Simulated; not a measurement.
# KVSe3 (model cell, started as cubic perovskite with V in the octahedra), mode at Γ of 105.6i cm⁻¹, pattern of space group no. 160: energy from the parent against largest atomic shift, fitted and tested on a withheld row

System: KVSe3 (model cell, started as cubic perovskite with V in the octahedra), mode at Γ of 105.6i cm⁻¹, pattern of space group no. 160, 1 K, 1 V and 3 Se in the cell. Cell as run: a = 4.859, b = 4.859, c = 4.859 Å, angles 90.0, 90.0, 90.0°, 5 atoms. From the study “What KVSe3 (model cell, started as cubic perovskite with V in the octahedra) distorts into”.

Method: DFT PBEsol, scalar-relativistic, plane waves, PAW; PAW set soft_1. Settings shared by all rows: cutoff 420 eV, Methfessel-Paxton occupations, smearing width 0.2 eV. Each path keeps the symmetry of its pattern, so a lower phase may lie along a pattern not tried. The phonon runs are without spin polarisation, although V often carries a moment. A phonon run warned that its eigensolver left some bands unconverged in a pass. The starting cell was built on a prototype and not taken from a measurement, so the phase need not exist.

Results; the value marked ? is withheld:

```
largest atomic shift (Å)  energy from the parent (meV/atom)
                       0                               0.00
                    0.04                              -0.40
                    0.08                              -1.39
                    0.14                              -3.35
                    0.22                                  ?
                    0.32                             -16.78
                    0.45                             -27.02
                     0.6                              -6.60
```

Q: What energy from the parent should the row at largest atomic shift = 0.22 Å hold? Fit a suitable law to the other rows.

**Law.** Measured from the parent, where it is zero, the energy is expanded in even powers of the amplitude, as for a mode whose two signs are alike. In symbols, E = c2 u² + c4 u⁴ + c6 u⁶, with energy from the parent in meV/atom.

**Fit.** Least squares on 6 rows gives c2 = -163.891, c4 = -173.786 and c6 = 1605.77.

```
largest atomic shift (Å)  computed      fit  computed − fit
                    0.04     -0.40   -0.263          -0.137
                    0.08     -1.39   -1.056          -0.334
                    0.14     -3.35   -3.267          -0.083
                    0.32    -16.78  -16.881           0.101
                    0.45    -27.02  -26.980          -0.040
                     0.6     -6.60   -6.605           0.005
```

The quadratic term is negative, so the parent is unstable along this mode; the fit's minimum lies at u = 0.473 Å, 27.4 meV/atom down.

**Prediction.** At largest atomic shift = 0.22 Å the law predicts -8.157 meV/atom. The computed value is -6.92 meV/atom, 1.237 above the prediction (15.2 % of it). The row lies between fitted rows, so this is an interpolation. The miss is 7.8 times the rms residual of the fit, 0.158.

So the prediction fails: the law follows the fitted rows but not this one.

Measured cost of this study's runs, whether or not they are used above (PBEsol, KVSe3, 5 atoms, cutoff 420 eV), all on 8 threads of Arm Neoverse V2, shared host:

| run | k-mesh | q-mesh | runs | wall time |
| --- | --- | --- | --- | --- |
| SCF | 4×4×4 | – | 1 | 0.81 s |
| cell relaxation | 8×8×8 | – | 3 | 3.6 to 78 s each |
| DFPT phonons | 8×8×8 | – | 1 | 45 s |
| DFPT phonons | 8×8×8 | 2×2×2 | 1 | 3.4 min |
| SCF | 8×8×8 | – | 16 | 1.7 to 5.8 s each |
| cell relaxation | 8×8×6 | – | 1 | 16 s |
| DFPT phonons | 8×8×6 | – | 1 | 76 s |

[Logs are printed without paths, hosts, clocks, repeated set-up lines and the standing remarks that a program may print on its own settings, such as how far it seeks lower states.]

[Hosts, paths, dates, database ids (printed as entryN), source tags and the programs' standing remarks are cut or masked in the printed files.]
